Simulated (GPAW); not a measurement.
# Na(100): dipole along the normal against field, fitted and tested on a withheld row

System: Na(100), 8 Na in the cell. Cell as run: a = 4.230, b = 4.230, c = 30.805 Å, angles 90.0, 90.0, 90.0°, 8 atoms. From the study “Screening of a field by a 8-layer slab of Na(100)”.

Method: GPAW, PAW setups; slab in vacuum, relaxation; induced dipole against applied field (GPAW 26.7.0). Settings shared by all rows: cutoff 400 eV. The in-plane lattice was kept as typed, which isn't the functional's own and leaves some strain; spin-orbit coupling and temperature are left out.

Results; the value marked ? is withheld:

| field (V/Å) | dipole along the normal (e·Å) |
| --- | --- |
| -0.2 | -0.3773 |
| -0.1 | ? |
| -0.05 | -0.0942 |
| 0 | -0.0003 |
| 0.05 | 0.0942 |
| 0.1 | 0.1885 |
| 0.2 | 0.3773 |
| 0.3 | 0.5669 |

**Question.** What dipole along the normal should the row at field = -0.1 V/Å hold? Fit a suitable law to the other rows.

**Law.** In a weak field the induced dipole is proportional to the field, so the points should lie on a straight line whose intercept is the permanent dipole. In symbols, p = c0 + c1 F, with dipole along the normal in e·Å.

**Fit.** Least squares on 7 rows: the means are 0.0571429 for F and 0.107871 for the value; the sums about the means are Sxx = 0.162143 and Sxy = 0.306111. So c1 = Sxy/Sxx = 1.88791 and c0 = 0.107871 − c1 × 0.0571429 = -9.2511e-6.

| field (V/Å) | computed | fit | computed − fit |
| --- | --- | --- | --- |
| -0.2 | -0.3773 | -0.37759 | 0.00029 |
| -0.05 | -0.0942 | -0.09440 | 0.00020 |
| 0 | -0.0003 | -0.00001 | -0.00029 |
| 0.05 | 0.0942 | 0.09439 | -0.00019 |
| 0.1 | 0.1885 | 0.18878 | -0.00028 |
| 0.2 | 0.3773 | 0.37757 | -0.00027 |
| 0.3 | 0.5669 | 0.56636 | 0.00054 |

The slope, 1.89 e Å²/V, is the response of the cell; times 14.40 eV Å it is a polarisability volume α of 27.2 Å³. Over the cell's area of 17.89 Å², 4πα/A = 19.1 Å, which in a slab model is d (1 − 1/ε).

**Prediction.** At field = -0.1 V/Å the law predicts -0.18880 e·Å. The computed value is -0.1885 e·Å, 0.00030 above the prediction (0.2 % of it). The row lies between fitted rows, so this is an interpolation. The miss is about equal to the rms residual of the fit, 0.00031.

Measured cost of this study's runs, whether or not they are used above (GPAW, whole script, PBE, Na, 8 atoms, k-mesh 8×8, cutoff 400 eV): 8 runs, 62 s to 3 min each, on 1 thread of Intel Xeon 6975P-C (Granite Rapids), shared host.

[Hosts, paths, dates, database ids (printed as entryN), source tags and the programs' standing remarks are cut or masked in the printed files.]
